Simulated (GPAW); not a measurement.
# Cutoff, mesh and smearing for a 3-layer slab of K(111)

Wanted: a convergence study on the slab a 3-layer slab of K(111).

Main program and level: GPAW 26.7.0; GPAW, PAW setups; slab in vacuum.

## 1. The structure

The cell holds 3 atoms: 3 K. Its edges and angles: a = 7.396 Å, b = 7.396 Å, c = 19.020 Å, α = 90.0°, β = 90.0°, γ = 60.0°. Vacuum lies along c.

## 2. Relaxation

The atoms are relaxed first, since the surface dipole, and with it the work function, follows the positions of the outer layers. The lowest 1 atoms are held at bulk positions and keep their forces.

File run.py:

```python
import json
import numpy as np
from ase import Atoms
from ase.constraints import FixAtoms
from ase.optimize import BFGS
from gpaw import GPAW, PW

slab = Atoms(
    ['K', 'K', 'K'],
    positions=[
        [3.69817, 2.13514, 8.00000],
        [7.39634, 4.27028, 9.50977],
        [0.00000, 0.00000, 11.01954]],
    cell=[[7.39634, 0.0, 0.0], [3.69817, 6.40542, 0.0], [0.0, 0.0, 19.01954]],
    pbc=[True, True, False])

slab.calc = GPAW(mode=PW(400), xc='PBE', kpts={'size': (5, 5, 1), 'gamma': True},
                 occupations={'name': 'fermi-dirac', 'width': 0.1}, nbands='140%',
                 convergence={'density': 0.0001}, maxiter=200,
                 poissonsolver={'dipolelayer': 'xy'},
                 symmetry={'tolerance': 1e-3, 'extra_ids': [1, 0, 0]}, txt='slab.txt')
result = {}
slab.set_constraint(FixAtoms([0]))
path = []
opt = BFGS(slab, maxstep=0.2)
opt.attach(lambda: path.append((slab.get_potential_energy(), slab.positions.tolist(), slab.get_forces().tolist())))
result['relaxed'] = bool(opt.run(fmax=0.05, steps=30))
result['path'] = path
energy = slab.get_potential_energy()
fermi = slab.calc.get_fermi_level()
v = slab.calc.get_electrostatic_potential().mean((0, 1)) - fermi
n = slab.calc.get_pseudo_density().mean((0, 1))
L = slab.cell[2, 2]
z = np.arange(len(v)) * L / len(v)
low, high = slab.positions[:, 2].min(), slab.positions[:, 2].max()
below, above = np.interp([low - 5.8, high + 5.8], z, v)
slopes = [np.interp(x, z, np.gradient(v, z)) for x in (low - 5.8, high + 5.8)]
eps = np.array([[slab.calc.get_eigenvalues(k, s) for k in range(len(slab.calc.get_ibz_k_points()))]
                for s in range(slab.calc.get_number_of_spins())]) - fermi
top, bottom = eps[eps < 0].max(), eps[eps > 0].min()
dipole = slab.get_dipole_moment()[2]
print(f'energy {energy:.4f} eV, Fermi level {fermi:.4f} eV, dipole {dipole:.5f} e A')
print(f'potential 5.8 A off the faces, from the Fermi level: lower {below:.4f} eV, upper {above:.4f} eV')
print(f'slope of the potential there: lower {slopes[0]:.5f}, upper {slopes[1]:.5f} eV/A')
print(f'nearest levels on the mesh: {top:.4f} and {bottom:.4f} eV')
print('magnetic moment', round(slab.get_magnetic_moment(), 3))
result.update(energy=energy, fermi=fermi, dipole=dipole, below=below, above=above, slopes=slopes, edges=[top, bottom],
              z=z.tolist(), v=v.tolist(), n=n.tolist(), positions=slab.positions.tolist(),
              forces=slab.get_forces(apply_constraint=False).tolist(), moments=slab.get_magnetic_moments().tolist())
json.dump(result, open('result.json', 'w'))
```

The run is started by

```console
$ OMP_NUM_THREADS=1 OPENBLAS_NUM_THREADS=1 python run.py
```

The log of the run:

```text
Step          Energy          fmax
BFGS:    0       -2.747492        0.112891
BFGS:    1       -2.747674        0.103121
BFGS:    2       -2.749584        0.111233
BFGS:    3       -2.769838        0.090977
BFGS:    4       -2.786026        0.070383
BFGS:    5       -2.798270        0.051082
BFGS:    6       -2.806859        0.033826
energy -2.7726 eV, Fermi level -1.2888 eV, dipole -0.02089 e A
potential 5.8 A off the faces, from the Fermi level: lower 2.0979 eV, upper 2.1774 eV
slope of the potential there: lower -0.00060, upper 0.00076 eV/A
nearest levels on the mesh: -0.1750 and 0.1190 eV
magnetic moment 0.0
```

The job ended after 95 s (1 thread of Intel Xeon 6975P-C (Granite Rapids), shared host; peak memory 0.36 GiB).

Relaxation path:

```
step  energy less that of the first step (eV)  largest force (eV/Å)
   1                                   0.0000                0.1129
   2                                  -0.0002                0.1031
   3                                  -0.0024                0.1112
   4                                  -0.0257                0.0910
   5                                  -0.0446                0.0704
   6                                  -0.0592                0.0511
   7                                  -0.0699                0.0338
```

The atoms that moved most (Å):

```
atom     dx     dy      dz  length
  K3  0.000  0.000  -0.819   0.819
```

The relaxed structure:

```cif
data_structure
_symmetry_space_group_name_H-M 'P 1'
_symmetry_Int_Tables_number 1
_cell_length_a 7.3963
_cell_length_b 7.3963
_cell_length_c 19.0195
_cell_angle_alpha 90.000
_cell_angle_beta 90.000
_cell_angle_gamma 60.000
_cell_volume 901.08
loop_
_atom_site_label
_atom_site_type_symbol
_atom_site_fract_x
_atom_site_fract_y
_atom_site_fract_z
_atom_site_occupancy
K1 K 0.33333 0.33333 0.42062 1
K2 K 0.66667 0.66667 0.50008 1
K3 K 0.00000 0.00000 0.53634 1
```

This step gave:

| Quantity | Value |
| --- | --- |
| dipole along the normal | -0.02089 e·Å |
| levels nearest the Fermi level on the mesh | -0.1750, 0.1190 eV from the Fermi level |
| upper work function | 2.177 eV |
| lower work function | 2.098 eV |

The electrostatic potential energy of an electron (without an applied field's), less the Fermi level, planar mean by z:

z (Å), electrostatic potential energy of an electron (without an applied field's), less the Fermi level, planar mean (eV) and a bar from the least value:
```
        0       2.14 ##############################
        1       2.10 ##############################
        2       2.10 ##############################
        3       2.10 ##############################
        4       2.09 ##############################
        5       2.06 #############################
        6       1.93 #############################
        7       1.30 ##########################
        8      -2.21 #######
        9      -1.11 #############
       10      -3.66 
       11       0.66 ######################
       12       1.86 ############################
       13       2.11 ##############################
       14       2.16 ##############################
       15       2.18 ##############################
       16       2.18 ##############################
       17       2.18 ##############################
       18       2.18 ##############################
```

Pseudo valence density, planar mean against z:

z (Å), pseudo valence density, planar mean (e/Å³) and a bar:
```
     0.00      0.000 
     0.42      0.000 
     1.06      0.000 
     1.48      0.000 
     2.11      0.000 
     2.54      0.000 
     2.96      0.000 
     3.59      0.000 
     4.02      0.000 
     4.65      0.000 
     5.07      0.001 
     5.49      0.001 
     6.13      0.003 
     6.55      0.005 #
     7.19      0.034 ####
     7.61      0.108 ##############
     8.03      0.173 ######################
     8.66      0.086 ###########
     9.09      0.123 ################
     9.72      0.233 ##############################
    10.14      0.224 #############################
    10.78      0.075 ##########
    11.20      0.020 ###
    11.62      0.007 #
    12.26      0.003 
    12.68      0.001 
    13.31      0.001 
    13.74      0.000 
    14.16      0.000 
    14.79      0.000 
    15.22      0.000 
    15.85      0.000 
    16.27      0.000 
    16.69      0.000 
    17.33      0.000 
    17.75      0.000 
    18.39      0.000 
    18.81      0.000
```

The relaxation lowered the energy of the cell by 0.0699 eV (energies extrapolated to zero smearing; the optimiser's log prints free energies). The largest force left on a free atom is 0.034 eV/Å.

## 3. The slab's potential

The work function is the vacuum plateau of the electrostatic potential less the Fermi level; a dipole layer lets the two faces have plateaus of their own.

Edit run.py of step 2 so:

```diff
@@ -3,4 +3,2 @@
 from ase import Atoms
-from ase.constraints import FixAtoms
-from ase.optimize import BFGS
 from gpaw import GPAW, PW
@@ -11,4 +9,4 @@
         [3.69817, 2.13514, 8.00000],
-        [7.39634, 4.27028, 9.50977],
-        [0.00000, 0.00000, 11.01954]],
+        [7.39634, 4.27028, 9.51124],
+        [0.00000, -0.00000, 10.20090]],
     cell=[[7.39634, 0.0, 0.0], [3.69817, 6.40542, 0.0], [0.0, 0.0, 19.01954]],
@@ -18,12 +16,6 @@
                  occupations={'name': 'fermi-dirac', 'width': 0.1}, nbands='140%',
-                 convergence={'density': 0.0001}, maxiter=200,
+                 convergence={'density': 1e-05}, maxiter=200,
                  poissonsolver={'dipolelayer': 'xy'},
-                 symmetry={'tolerance': 1e-3, 'extra_ids': [1, 0, 0]}, txt='slab.txt')
+                 symmetry={'tolerance': 1e-3}, txt='slab.txt')
 result = {}
-slab.set_constraint(FixAtoms([0]))
-path = []
-opt = BFGS(slab, maxstep=0.2)
-opt.attach(lambda: path.append((slab.get_potential_energy(), slab.positions.tolist(), slab.get_forces().tolist())))
-result['relaxed'] = bool(opt.run(fmax=0.05, steps=30))
-result['path'] = path
 energy = slab.get_potential_energy()
```

The log of the run:

```text
energy -2.7726 eV, Fermi level -1.2887 eV, dipole -0.02088 e A
potential 5.8 A off the faces, from the Fermi level: lower 2.0978 eV, upper 2.1773 eV
slope of the potential there: lower -0.00060, upper 0.00076 eV/A
nearest levels on the mesh: -0.1750 and 0.1190 eV
magnetic moment 0.0
```

Wall time 21 s (1 thread); peak memory 0.34 GiB.

This step gave:

- dipole along the normal: -0.02088 e·Å

Electrostatic potential energy of an electron (without an applied field's), less the Fermi level, planar mean against z:

```
z (Å)  electrostatic potential energy of an electron (without an applied field's), less the Fermi level, planar mean (eV)
    0                                                                                                                2.14
    1                                                                                                                2.10
    2                                                                                                                2.10
    3                                                                                                                2.10
    4                                                                                                                2.09
    5                                                                                                                2.06
    6                                                                                                                1.93
    7                                                                                                                1.30
    8                                                                                                               -2.21
    9                                                                                                               -1.11
   10                                                                                                               -3.66
   11                                                                                                               0.661
   12                                                                                                                1.86
   13                                                                                                                2.11
   14                                                                                                                2.16
   15                                                                                                                2.18
   16                                                                                                                2.18
   17                                                                                                                2.18
   18                                                                                                                2.18
```

Table of pseudo valence density, planar mean by z:

```
z (Å)  pseudo valence density, planar mean (e/Å³)
    3                                      2.1e-5
    4                                      1.0e-4
    5                                      4.8e-4
    6                                     0.00210
    7                                      0.0186
    8                                       0.170
    9                                       0.109
   10                                       0.230
   11                                      0.0392
   12                                     0.00389
   13                                      9.3e-4
   14                                      2.0e-4
   15                                      3.8e-5
   16                                      7.3e-6
```

Force by atom:

```
atom  x (eV/Å)  y (eV/Å)  z (eV/Å)    size
  K1    0.0000    0.0000    0.0562  0.0562
  K2    0.0000    0.0000   -0.0218  0.0218
  K3    0.0000    0.0000   -0.0344  0.0344
```

The potential is flat to 7.6e-4 eV/Å where it is read, so the vacuum is wide enough.

## 4. Cutoff 200

The cutoff limits how sharply the smooth valence waves can vary, which tells mostly near the atoms.

Edit run.py of step 3 so:

```diff
@@ -14,3 +14,3 @@
 
-slab.calc = GPAW(mode=PW(400), xc='PBE', kpts={'size': (5, 5, 1), 'gamma': True},
+slab.calc = GPAW(mode=PW(200), xc='PBE', kpts={'size': (5, 5, 1), 'gamma': True},
                  occupations={'name': 'fermi-dirac', 'width': 0.1}, nbands='140%',
```

The log of the run:

```text
energy -1.0352 eV, Fermi level -1.2857 eV, dipole -0.02171 e A
potential 5.8 A off the faces, from the Fermi level: lower 2.0976 eV, upper 2.1768 eV
slope of the potential there: lower -0.00094, upper 0.00074 eV/A
nearest levels on the mesh: -0.1769 and 0.1208 eV
magnetic moment 0.0
```

Run time: 6.8 s. Hardware: 1 thread; peak memory 0.19 GiB.

The run finished. A setting was moved off its sound value on purpose, so it serves as a test and not as the result.

The fault put into the input: a cutoff under that of the base run: the energy of the cell lies 1.7 eV from the base value (ecut = 200).

Side by side:

```
                     quantity   this run  sound run  difference
dipole along the normal (e·Å)  -0.021708  -0.020878     -8.3e-4
     upper work function (eV)     2.1768     2.1773     -4.8e-4
     lower work function (eV)     2.0976     2.0978     -1.5e-4
```

## 5. Cutoff 300

The cutoff limits how sharply the smooth valence waves can vary, which tells mostly near the atoms.

Edit run.py of step 4 so:

```diff
@@ -14,3 +14,3 @@
 
-slab.calc = GPAW(mode=PW(200), xc='PBE', kpts={'size': (5, 5, 1), 'gamma': True},
+slab.calc = GPAW(mode=PW(300), xc='PBE', kpts={'size': (5, 5, 1), 'gamma': True},
                  occupations={'name': 'fermi-dirac', 'width': 0.1}, nbands='140%',
```

The log of the run:

```text
energy -2.0549 eV, Fermi level -1.2870 eV, dipole -0.02085 e A
potential 5.8 A off the faces, from the Fermi level: lower 2.0976 eV, upper 2.1774 eV
slope of the potential there: lower -0.00059, upper 0.00084 eV/A
nearest levels on the mesh: -0.1751 and 0.1193 eV
magnetic moment 0.0
```

The job ended after 13 s (1 thread; peak memory 0.26 GiB).

The run finished. A setting was moved off its sound value on purpose, so it serves as a test and not as the result.

The fault put into the input: a cutoff under that of the base run: the energy of the cell lies 0.72 eV from the base value (ecut = 300).

The two runs compared:

```
                     quantity   this run  sound run  difference
dipole along the normal (e·Å)  -0.020847  -0.020878      3.2e-5
     upper work function (eV)     2.1774     2.1773      1.5e-4
     lower work function (eV)     2.0976     2.0978     -1.3e-4
```

(Part 1 of 3 ends here.)

[Logs are printed without paths, hosts, clocks, repeated set-up lines and the standing remarks that a program may print on its own settings, such as how far it seeks lower states.]

[Hosts, paths, dates, database ids (printed as entryN), source tags and the programs' standing remarks are cut or masked in the printed files.]
